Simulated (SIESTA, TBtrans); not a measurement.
# Green-function transport: 21 atomic layers of Ge(001), Ge-terminated, between Pt(100) leads (relaxed at zero bias, lead layers held), part 2 of 3

Aim: how much does the transmission of 21 atomic layers of Ge(001), Ge-terminated, between Pt(100) leads (relaxed at zero bias, lead layers held) hang on the level of theory, and what does each level cost? The current runs along the third cell vector; the first and last atoms are layers of the leads.

SIESTA 5.4.2 and TBtrans 5.4.2; PBE, numerical atomic orbitals (DZP), PseudoDojo norm-conserving files converted to PSML; other levels are named step by step (the session's first sound run).

So far. Step 2 (Relaxing the channel): The path lists 8 of the run's 9 geometries; the energy of the last one is missing from the table. From the first geometry to the last the energy changes by -0.440 eV. Step 3 (One principal layer of the lead): SIESTA lists orbital radii in bohr. The longest on the lead's atoms, 6.39 bohr, is 3.38 Å, so two such orbitals overlap up to 6.77 Å; the nearest atoms of layers two apart are 10.12 Å apart.

## (4) The junction at zero bias, case PBE, DZP, periodic

This step: PBE, numerical atomic orbitals (DZP), PseudoDojo norm-conserving files converted to PSML; periodic run of the junction (SIESTA 5.4.2).

System of this step: 21 atomic layers of Ge(001), Ge-terminated, between Pt(100) leads as built, then relaxed. The cell holds 47 atoms: 26 Pt and 21 Ge. Cell: a = 3.970 Å, b = 3.970 Å, c = 56.756 Å, α = 90.0°, β = 90.0°, γ = 90.0°. Regions: left electrode layer, 8 atoms (8 Pt); scattering region, 31 atoms (10 Pt and 21 Ge); right electrode layer, 8 atoms (8 Pt). The structure's axis is c.

The junction runs as a periodic cell, and its Hamiltonian is saved for the transmission.

Contents of DEV.fdf:

```
SystemLabel DEV
NumberOfAtoms 47
NumberOfSpecies 2
%block ChemicalSpeciesLabel
  1 78 Pt
  2 32 Ge
%endblock ChemicalSpeciesLabel
LatticeConstant 1.0 Ang
%block LatticeVectors
  3.970000 0.000000 0.000000
  0.000000 3.970000 0.000000
  0.000000 0.000000 56.756095
%endblock LatticeVectors
AtomicCoordinatesFormat Ang
%block AtomicCoordinatesAndAtomicSpecies
  0.000000 0.000000 0.992500 1
  1.985000 1.985000 0.992500 1
  1.985000 0.000000 2.977500 1
  0.000000 1.985000 2.977500 1
  0.000000 0.000000 4.962500 1
  1.985000 1.985000 4.962500 1
  1.985000 0.000000 6.947500 1
  0.000000 1.985000 6.947500 1
  0.000000 -0.000000 8.927372 1
  1.985000 1.985000 8.911133 1
  1.984999 0.000000 10.867769 1
  -0.000000 1.985000 10.979702 1
  0.000001 -0.000002 12.507292 2
  1.985000 0.000001 14.208202 2
  1.985000 1.985001 15.659878 2
  -0.000001 1.984998 17.142904 2
  0.000002 -0.000000 18.585892 2
  1.985001 0.000001 20.046103 2
  1.985001 1.985000 21.502864 2
  -0.000000 1.985000 22.972068 2
  0.000000 -0.000001 24.442028 2
  1.985000 -0.000001 25.914105 2
  1.985000 1.984999 27.385910 2
  -0.000000 1.985000 28.857834 2
  -0.000001 0.000000 30.329918 2
  1.985000 -0.000000 31.799969 2
  1.984999 1.984998 33.269217 2
  -0.000000 1.985000 34.726056 2
  0.000001 -0.000002 36.187229 2
  1.985000 0.000001 37.629713 2
  1.985001 1.984999 39.112654 2
  0.000001 1.985000 40.559457 2
  0.000001 -0.000000 42.269438 2
  1.985000 0.000000 43.789538 1
  0.000000 1.985000 43.899856 1
  0.000001 -0.000000 45.848564 1
  1.985000 1.985000 45.862184 1
  1.985001 -0.000001 47.847798 1
  0.000001 1.985000 47.827748 1
  0.000000 0.000000 49.808595 1
  1.985000 1.985000 49.808595 1
  1.985000 0.000000 51.793595 1
  0.000000 1.985000 51.793595 1
  0.000000 0.000000 53.778595 1
  1.985000 1.985000 53.778595 1
  1.985000 0.000000 55.763595 1
  0.000000 1.985000 55.763595 1
%endblock AtomicCoordinatesAndAtomicSpecies
XC.Functional GGA
XC.Authors PBE
PAO.BasisSize DZP
PAO.EnergyShift 0.01 Ry
PAO.SplitNorm 0.15
Mesh.Cutoff 300 Ry
ElectronicTemperature 300 K
Spin non-polarized
MaxSCFIterations 200
SCF.MustConverge true
SCF.DM.Tolerance 0.0001
SCF.H.Tolerance 0.001 eV
SCF.Mixer.Method Pulay
SCF.Mixer.Weight 0.05
SCF.Mixer.History 10
WriteMullikenPop 1
%block kgrid.MonkhorstPack
  6 0 0 0.0
  0 6 0 0.0
  0 0 2 0.0
%endblock kgrid.MonkhorstPack
%block TS.Elecs
  Left
  Right
%endblock TS.Elecs
%block TS.Elec.Left
  HS ELEC.TSHS
  DM-init bulk
  chemical-potential Left
  semi-inf-direction -A3
  electrode-position 1
  bulk true
  Eta 0.0001 eV
  Out-of-core true
  tbt.Out-of-core false
%endblock TS.Elec.Left
%block TS.Elec.Right
  HS ELEC.TSHS
  DM-init bulk
  chemical-potential Right
  semi-inf-direction +A3
  electrode-position end -1
  bulk true
  Eta 0.0001 eV
  Out-of-core true
  tbt.Out-of-core false
%endblock TS.Elec.Right
%block TS.ChemPots
  Left
  Right
%endblock TS.ChemPots
%block TS.ChemPot.Left
  mu V/2
  contour.eq
    begin
      C-Left
      T-Left
    end
%endblock TS.ChemPot.Left
%block TS.Contour.C-Left
  part circle
  from -120.0 eV + V/2 to -10 kT + V/2
  points 40
  method g-legendre
%endblock TS.Contour.C-Left
%block TS.Contour.T-Left
  part tail
  from prev to inf
  points 10
  method g-fermi
%endblock TS.Contour.T-Left
%block TS.ChemPot.Right
  mu -V/2
  contour.eq
    begin
      C-Right
      T-Right
    end
%endblock TS.ChemPot.Right
%block TS.Contour.C-Right
  part circle
  from -120.0 eV - V/2 to -10 kT - V/2
  points 40
  method g-legendre
%endblock TS.Contour.C-Right
%block TS.Contour.T-Right
  part tail
  from prev to inf
  points 10
  method g-fermi
%endblock TS.Contour.T-Right
TS.Elecs.Neglect.Principal true
TS.Contours.Eq.Pole 2.5 eV
%block TS.Contours.nEq
  neq
%endblock TS.Contours.nEq
%block TS.Contour.nEq.neq
  part line
  from -|V|/2 - 5 kT to |V|/2 + 5 kT
  delta 0.02 eV
  method mid-rule
%endblock TS.Contour.nEq.neq
Diag.ParallelOverK true
SaveElectrostaticPotential true
DM.UseSaveDM true
SolutionMethod diagon
TS.HS.Save true
```

Started as:

```console
$ OMP_NUM_THREADS=1 mpirun -n 4 siesta DEV.fdf > periodic.scf0.out
```

The log of the run:

```text
[set-up: chosen lines alone; mixer, timer, moment and ruler lines and repeats of a warning are left out throughout]
                           *  WELCOME TO SIESTA  *
reinit: Reading from file DEV.fdf
reinit: System Label: DEV
Semicore shell(s) with  8 electrons included in the valence for Pt
Semicore shell(s) with 10 electrons included in the valence for Ge
# WARNING: This information might be incomplete!
siesta: System type = bulk
initatomlists: Number of atoms, orbitals, and projectors:     47   872  1210
redata: Spin configuration                          = none
redata: Mesh Cutoff                                 =   300.0000 Ry
redata: Max. number of SCF Iter                     =      200
Total number of electrons:   762.000000
siesta: k-grid: Number of k-points = 46
Attempting to read DM from file... Failed...
InitMesh: MESH = 48 x 48 x 600 = 1382400
InitMesh: Mesh cutoff (required, used) =   300.000   308.873 Ry
[...]
iscf     Eharris(eV)        E_KS(eV)     FreeEng(eV)     dDmax    Ef(eV) dHmax(eV)
   scf:    1   -83681.149334  -123492.446866  -123492.546907  0.989540 -0.367753**********
   scf:    2  7511074.140094  2267345.683453  2267345.659675 98.863771-10.575327**********
   scf:    3  -436918.254427  -132221.525174  -132221.610037 98.949797 -2.720405880.193835
   scf:    4  -142588.486808  -138619.446706  -138619.535749  0.530249 -2.718225586.281498
   scf:    5  -140683.586331  -141128.263396  -141128.363199  0.482714 -2.492447416.870185
   scf:    6  -141733.725769  -143089.046006  -143089.130669  0.495650 -2.023239128.289434
   scf:    7  -141504.983884  -142904.187317  -142904.293951  0.336719 -2.367953197.832145
   scf:    8  -143207.140129  -143180.484103  -143180.608796  0.211994 -2.311455121.555489
   scf:    9  -140856.640039  -142704.682927  -142704.767736  0.370739 -1.853278239.994882
   scf:   10  -143057.217801  -142888.984093  -142889.071851  0.063362 -1.944303203.162600
   scf:   11  -143319.263966  -143124.713048  -143124.815646  0.127468 -2.100008146.969908
   scf:   12  -143181.419135  -143347.309733  -143347.449511  0.256902 -2.458649 32.575056
   scf:   13  -143166.440298  -143326.927414  -143327.058296  0.196091 -2.592212 60.981390
   scf:   14  -143269.629068  -143359.806232  -143359.947902  0.161025 -2.584712 29.031626
   scf:   15  -143376.840058  -143370.606330  -143370.754004  0.084443 -2.653847 26.100618
   scf:   16  -143334.262550  -143358.657914  -143358.800867  0.084404 -2.837297 37.276645
   scf:   17  -143385.974518  -143379.200418  -143379.358848  0.078008 -2.952900 10.660030
   scf:   18  -143381.632158  -143380.801271  -143380.960806  0.014233 -2.953683  5.576874
   scf:   19  -143381.307069  -143381.164948  -143381.324537  0.011173 -2.944472  2.473796
   scf:   20  -143381.169646  -143381.242528  -143381.403390  0.012844 -2.973166  1.421236
   scf:   21  -143381.257530  -143381.259757  -143381.420509  0.003044 -2.970146  0.897709
   scf:   22  -143381.259587  -143381.263426  -143381.424453  0.002702 -2.974574  0.672136
   scf:   23  -143381.259884  -143381.263959  -143381.425337  0.002319 -2.980154  0.542486
   scf:   24  -143381.282504  -143381.277228  -143381.438628  0.004993 -2.974142  0.273262
   scf:   25  -143381.277476  -143381.277917  -143381.439430  0.001113 -2.975842  0.217680
   scf:   26  -143381.278345  -143381.279147  -143381.440647  0.002332 -2.974007  0.317267
   scf:   27  -143381.280900  -143381.280207  -143381.441779  0.002001 -2.975273  0.300234
   scf:   28  -143381.281436  -143381.281317  -143381.443041  0.002021 -2.977682  0.070170
   scf:   29  -143381.281006  -143381.281323  -143381.443104  0.000644 -2.978933  0.086699
   scf:   30  -143381.281346  -143381.281434  -143381.443212  0.000631 -2.978485  0.053914
   scf:   31  -143381.281577  -143381.281525  -143381.443333  0.000740 -2.978794  0.035382
   scf:   32  -143381.281273  -143381.281496  -143381.443297  0.000445 -2.978599  0.043080
   scf:   33  -143381.281547  -143381.281582  -143381.443394  0.000443 -2.978546  0.041536
   scf:   34  -143381.281624  -143381.281623  -143381.443429  0.000236 -2.978284  0.018772
   scf:   35  -143381.281652  -143381.281640  -143381.443442  0.000152 -2.978120  0.009392
   scf:   36  -143381.281634  -143381.281639  -143381.443443  0.000058 -2.978034  0.016385
   scf:   37  -143381.281635  -143381.281637  -143381.443444  0.000039 -2.978036  0.012195
   scf:   38  -143381.281630  -143381.281634  -143381.443446  0.000075 -2.978138  0.014868
   scf:   39  -143381.281635  -143381.281635  -143381.443453  0.000152 -2.978142  0.017511
   scf:   40  -143381.281624  -143381.281632  -143381.443452  0.000069 -2.978112  0.017222
   scf:   41  -143381.281627  -143381.281631  -143381.443460  0.000144 -2.978212  0.008947
   scf:   42  -143381.281630  -143381.281631  -143381.443460  0.000036 -2.978218  0.007502
   scf:   43  -143381.281638  -143381.281635  -143381.443461  0.000055 -2.978156  0.005032
   scf:   44  -143381.281636  -143381.281636  -143381.443461  0.000043 -2.978126  0.003084
   scf:   45  -143381.281638  -143381.281637  -143381.443462  0.000073 -2.978074  0.003162
   scf:   46  -143381.281638  -143381.281638  -143381.443463  0.000073 -2.978044  0.002002
   scf:   47  -143381.281637  -143381.281638  -143381.443463  0.000030 -2.978026  0.001379
   scf:   48  -143381.281637  -143381.281637  -143381.443463  0.000007 -2.978024  0.001332
   scf:   49  -143381.281635  -143381.281636  -143381.443463  0.000012 -2.978017  0.001822
   scf:   50  -143381.281635  -143381.281636  -143381.443463  0.000016 -2.977997  0.001487
   scf:   51  -143381.281635  -143381.281636  -143381.443463  0.000015 -2.977983  0.000421
SCF Convergence by DM+H criterion
max |DM_out - DM_in|         :     0.0000151865
max |H_out - H_in|      (eV) :     0.0004210660
SCF cycle converged after 51 iterations
[...]
siesta: E_KS(eV) =          -143381.2816
[...]
Max    0.632773    constrained
[...]
siesta: Final energy (eV):
siesta:  Band Struct. =  -22104.078420
siesta:       Kinetic =   64729.371048
siesta:       Hartree =  431175.653580
siesta:         Edftu =       0.000000
siesta:       Eso     =       0.000000
siesta:    Ext. field =       0.000000
siesta:         Exch. =  -27608.870314
siesta:         Corr. =   -1677.151280
siesta:     Bulk bias =       0.000000
siesta:   Exch.-corr. =  -29286.021594
siesta:  Ion-electron = -928806.222867
siesta:       Ion-ion =  318805.938197
siesta:       Ekinion =       0.000000
siesta: D3 dispersion =       0.000000
siesta:         Total = -143381.281636
siesta:         Fermi =      -2.977983
[...]
WARNING: BASIS_ENTHALPY and BASIS_HARRIS_ENTHALPY files are deprecated. They will be removed in future releases.
[...]
Job completed
Job completed
```

The job ended after 28 min (4 MPI ranks of Arm Neoverse V1, shared host; peak memory 2 GiB).

Numbers from this step:

```yaml
free_energy: -143381.4435 eV
fermi_energy: -2.978 eV
orbitals: 872
lead_step: -0.004791 eV
```

This run is periodic; the leads' self-energies come in only at the next step. Counted from each run's Fermi level, the end layer's on-site energies lie 0.0048 eV from those of the bulk electrode, a small step on average. The largest force on an atom between the electrode layers is 0.63 eV/Å.

## (5) Transmission at zero bias, case PBE, DZP, periodic

This step: PBE, numerical atomic orbitals (DZP), PseudoDojo norm-conserving files converted to PSML; Hamiltonian of the periodic cell between leads' self-energies (TBtrans 5.4.2).

With the Hamiltonian fixed, the transmission follows on an energy grid along the real axis; no further self-consistency is needed.

Contents of TBT.fdf:

```
TS.Voltage 0 eV
TBT.HS DEV.TSHS
%block TBT.k
  8 0 0 0.0
  0 8 0 0.0
  0 0 1 0.0
%endblock TBT.k
%block TBT.Contour.line
  from -1.02 eV to 1.02 eV
  delta 0.04 eV
  method mid-rule
%endblock TBT.Contour.line
TBT.T.Bulk true
TBT.DOS.Gf true
TBT.T.Eig 3
TBT.Elecs.Eta 0.0001 eV
%include DEV.fdf
```

Started as:

```console
$ OMP_NUM_THREADS=1 mpirun -n 4 tbtrans TBT.fdf > periodic.tbt0.out
```

The log of the run:

```text
[set-up: chosen lines alone; mixer, timer, moment and ruler lines and repeats of a warning are left out throughout]
                           *  WELCOME TO TBtrans  *
reinit: Reading from file TBT.fdf
reinit: System Label: DEV
tbt: Number of transport k-points = 34
tbt: Electronic temperature (reference)             =  300.0000 K
tbt: No applied bias
tbt:           >> Electrodes <<
tbt: >> Left
tbt:   Chemical shift                               =    0.000000 eV
tbt:   Electronic temperature                       =  300.000000 K
tbt:   Electrode self-energy imaginary Eta          =  0.1000E-03 eV
tbt: >> Right
tbt:   Chemical shift                               =    0.000000 eV
tbt:   Electronic temperature                       =  300.000000 K
tbt:   Electrode self-energy imaginary Eta          =  0.1000E-03 eV
ts:              >> TBtrans contour <<
 Left principal cell is perfect!
 Right principal cell is perfect!
Region (31): [A]-device
  [ 9 -- 39 ]
  [ 1 -- 8 ]
  [ 9 -- 14 ]
  [ 40 -- 47 ]
  [ 33 -- 39 ]
Region (7): [TRI] device region
tbt: [memory] sum of electrode and sparse: 19.437 MB
tbt: Estimated file size of DEV.TBT.nc: 5.817 MB
[...]
Currents (ensure entire Fermi function window):
Left -> Right, V [V] / I [A]:  0.00000     V /  0.00000     A
Left -> Right, V [V] / P [W]:  0.00000     V /  0.00000     W
```

It took 2.9 min on 4 MPI ranks; peak memory 0.26 GiB.

This step gave:

```
transmission at the Fermi level : 0.05606
open channels of the lead       : 4.058
conductance                     : 0.04454 G₀
conductance per area            : 2.19e13 S/m²
```

One spin. The transmission by energy, zero at the Fermi level:

| energy (eV) | transmission |
| --- | --- |
| -1.000 | 0.249 |
| -0.920 | 0.190 |
| -0.880 | 0.151 |
| -0.800 | 0.118 |
| -0.720 | 0.126 |
| -0.680 | 0.192 |
| -0.640 | 0.154 |
| -0.600 | 0.150 |
| -0.520 | 0.0886 |
| -0.440 | 0.0602 |
| -0.360 | 0.0310 |
| -0.320 | 0.0277 |
| -0.240 | 0.0242 |
| -0.160 | 0.0268 |
| -0.120 | 0.0263 |
| -0.040 | 0.0446 |
| 0.000 | 0.0561 |
| 0.040 | 0.0404 |
| 0.120 | 0.0285 |
| 0.160 | 0.0273 |
| 0.240 | 0.0291 |
| 0.320 | 0.0445 |
| 0.360 | 0.0582 |
| 0.440 | 0.0899 |
| 0.520 | 0.153 |
| 0.600 | 0.162 |
| 0.640 | 0.166 |
| 0.720 | 0.155 |
| 0.800 | 0.170 |
| 0.880 | 0.217 |
| 0.920 | 0.228 |
| 1.000 | 0.276 |

At the mean Fermi level; k in fractions of b1, b2. Transmission by k:

| k1 | k2 | weight | t |
| --- | --- | --- | --- |
| -0.375 | 0 | 0.03125 | 0.01926 |
| -0.25 | 0 | 0.03125 | 0.01798 |
| -0.125 | 0 | 0.03125 | 0.2111 |
| 0 | 0 | 0.01562 | 2.105 |
| 0.5 | 0 | 0.01562 | 0.02712 |
| -0.375 | 0.125 | 0.03125 | 7.94e-5 |
| -0.25 | 0.125 | 0.03125 | 8.54e-4 |
| -0.125 | 0.125 | 0.03125 | 0.1129 |
| 0 | 0.125 | 0.03125 | 0.1988 |
| 0.125 | 0.125 | 0.03125 | 0.1129 |
| 0.25 | 0.125 | 0.03125 | 8.54e-4 |
| 0.375 | 0.125 | 0.03125 | 7.94e-5 |
| 0.5 | 0.125 | 0.03125 | 1.64e-5 |
| -0.375 | 0.25 | 0.03125 | 3.01e-7 |
| -0.25 | 0.25 | 0.03125 | 2.80e-5 |
| -0.125 | 0.25 | 0.03125 | 8.66e-4 |
| 0 | 0.25 | 0.03125 | 0.01819 |
| 0.125 | 0.25 | 0.03125 | 8.66e-4 |
| 0.25 | 0.25 | 0.03125 | 2.80e-5 |
| 0.375 | 0.25 | 0.03125 | 3.01e-7 |
| 0.5 | 0.25 | 0.03125 | 1.92e-7 |
| -0.375 | 0.375 | 0.03125 | 7.44e-6 |
| -0.25 | 0.375 | 0.03125 | 2.95e-7 |
| -0.125 | 0.375 | 0.03125 | 7.96e-5 |
| 0 | 0.375 | 0.03125 | 0.01941 |
| 0.125 | 0.375 | 0.03125 | 7.96e-5 |
| 0.25 | 0.375 | 0.03125 | 2.95e-7 |
| 0.375 | 0.375 | 0.03125 | 7.44e-6 |
| 0.5 | 0.375 | 0.03125 | 3.50e-12 |
| -0.375 | 0.5 | 0.03125 | 3.07e-12 |
| -0.25 | 0.5 | 0.03125 | 1.94e-7 |
| -0.125 | 0.5 | 0.03125 | 1.70e-5 |
| 0 | 0.5 | 0.01562 | 0.02714 |
| 0.5 | 0.5 | 0.01562 | 1.35e-10 |

Mulliken DOS an atom, one spin over height of the atomic layer and energy from the Fermi level.

Ten even steps from '0' (0.01 states/eV) to '9' (1.27 states/eV), each cell a mean:
```
11100000000000000000001111
11000000000000000000000111
11100000000000000000000111
11000000000000000000000111
21100000000000000000001121
21100000000000000000001111
11000000000000000000000111
11000000000000000000000112
41000000000000000000000168
77210000000000000000000346
52010000000000000000010358
73010000000000000000010269
83000000000000000000000379
84010000000000000000010479
85120000000000000000011477
84010000000000000000010575
64110000000000000000021454
64120000000000000000011464
64011122344555443221110454
75111000000000000000010454
87121000000000000000110453
54011001011111110100111453
```
Columns: height of the atomic layer (Å) from 8.92 to 47.8 (not evenly spaced); rows upwards: energy from the Fermi level (eV) from -1 to 1.

One spin. The open channels of the lead by energy, zero at the Fermi level:

| energy (eV) | open channels of the lead |
| --- | --- |
| -1.000 | 4.00 |
| -0.920 | 3.87 |
| -0.800 | 3.62 |
| -0.720 | 4.18 |
| -0.600 | 4.18 |
| -0.520 | 4.06 |
| -0.440 | 4.49 |
| -0.320 | 4.43 |
| -0.240 | 5.18 |
| -0.160 | 5.12 |
| -0.040 | 4.80 |
| 0.000 | 4.06 |
| 0.040 | 4.01 |
| 0.160 | 2.70 |
| 0.240 | 2.20 |
| 0.320 | 2.14 |
| 0.440 | 1.94 |
| 0.520 | 1.64 |
| 0.600 | 1.64 |
| 0.720 | 1.64 |
| 0.800 | 1.76 |
| 0.920 | 1.76 |
| 1.000 | 1.77 |

One spin; device region. The density of states, device by energy, zero at the Fermi level; read off at these points:

| energy (eV) | density of states, device (states/eV) |
| --- | --- |
| -1.000 | 8.19 |
| -0.960 | 11.1 |
| -0.920 | 8.11 |
| -0.880 | 7.19 |
| -0.840 | 16.7 |
| -0.800 | 7.20 |
| -0.720 | 7.92 |
| -0.680 | 22.7 |
| -0.640 | 8.71 |
| -0.600 | 8.94 |
| -0.520 | 8.27 |
| -0.440 | 10.7 |
| -0.360 | 8.89 |
| -0.320 | 11.4 |
| -0.240 | 10.3 |
| -0.160 | 9.35 |
| -0.120 | 9.13 |
| -0.040 | 8.25 |
| 0.000 | 8.28 |
| 0.040 | 8.36 |
| 0.120 | 10.5 |
| 0.160 | 6.99 |
| 0.200 | 10.8 |
| 0.240 | 3.88 |
| 0.320 | 3.02 |
| 0.360 | 2.94 |
| 0.440 | 3.42 |
| 0.520 | 3.86 |
| 0.600 | 3.52 |
| 0.640 | 5.08 |
| 0.720 | 2.46 |
| 0.800 | 2.90 |
| 0.880 | 3.14 |
| 0.920 | 2.97 |
| 1.000 | 3.78 |

Eigenchannel transmission against energy, zero at the Fermi level:

| energy (eV) | channel 1 | channel 2 | channel 3 |
| --- | --- | --- | --- |
| -1.000 | 0.153 | 0.0781 | 0.0178 |
| -0.960 | 0.128 | 0.0739 | 0.0152 |
| -0.880 | 0.0999 | 0.0458 | 0.00496 |
| -0.840 | 0.103 | 0.0593 | 0.00432 |
| -0.800 | 0.0924 | 0.0213 | 0.00450 |
| -0.720 | 0.103 | 0.0172 | 0.00634 |
| -0.680 | 0.165 | 0.0199 | 0.00777 |
| -0.640 | 0.119 | 0.0260 | 0.00915 |
| -0.560 | 0.0733 | 0.0186 | 0.0128 |
| -0.520 | 0.0568 | 0.0204 | 0.0115 |
| -0.440 | 0.0342 | 0.0148 | 0.0113 |
| -0.400 | 0.0265 | 0.00890 | 0.00408 |
| -0.360 | 0.0226 | 0.00610 | 0.00229 |
| -0.280 | 0.0237 | 0.00344 | 0.00121 |
| -0.240 | 0.0206 | 0.00255 | 0.00106 |
| -0.200 | 0.0218 | 0.00215 | 0.00110 |
| -0.120 | 0.0222 | 0.00247 | 0.00162 |
| -0.080 | 0.0233 | 0.00376 | 0.00286 |
| -0.040 | 0.0274 | 0.00915 | 0.00803 |
| 0.000 | 0.0345 | 0.0113 | 0.0103 |
| 0.040 | 0.0349 | 0.00336 | 0.00214 |
| 0.080 | 0.0290 | 0.00167 | 6.7e-4 |
| 0.120 | 0.0268 | 0.00142 | 2.9e-4 |
| 0.200 | 0.0246 | 0.00179 | 8.2e-5 |
| 0.240 | 0.0268 | 0.00225 | 5.0e-5 |
| 0.280 | 0.0316 | 0.00295 | 3.1e-5 |
| 0.360 | 0.0524 | 0.00581 | 1.2e-5 |
| 0.400 | 0.0642 | 0.00881 | 5.6e-6 |
| 0.440 | 0.0757 | 0.0142 | 3.0e-7 |
| 0.520 | 0.114 | 0.0393 | 5.7e-7 |
| 0.560 | 0.112 | 0.0481 | 8.1e-7 |
| 0.640 | 0.104 | 0.0621 | 1.7e-6 |
| 0.680 | 0.103 | 0.0579 | 2.6e-6 |
| 0.720 | 0.104 | 0.0509 | 4.0e-6 |
| 0.800 | 0.125 | 0.0443 | 1.1e-5 |
| 0.840 | 0.143 | 0.0497 | 2.0e-5 |
| 0.880 | 0.159 | 0.0589 | 3.7e-5 |
| 0.960 | 0.201 | 0.0672 | 2.1e-4 |
| 1.000 | 0.215 | 0.0606 | 4.9e-4 |

The conductance is 0.0445 G0. That is a thermal mean; T at the Fermi level itself gives 0.0561 G0, and T(E) is not smooth near it. The largest eigenchannels at the Fermi level pass 0.034, 0.011 and 0.010 (means over the transverse mesh). A single transverse k-point gives 59 % of T at the Fermi level, so the value hangs on the mesh. By hand: With G0 = 2e²/h = 77.48 µS, G = 0.0445 × 77.48 µS = 3.45 µS, a resistance of 290 kΩ a cell. Per area that is a resistance of 0.0457 Ω µm². The largest transmission lies at normal incidence, 2.1.

(Continued in part 3 of 3.)

[Logs are printed without paths, hosts, clocks, repeated set-up lines and the standing remarks that a program may print on its own settings, such as how far it seeks lower states.]

[Hosts, paths, dates, database ids (printed as entryN), source tags and the programs' standing remarks are cut or masked in the printed files.]

[The hand estimate by Mott's formula is printed only where it lies within 25 % of the full integral.]
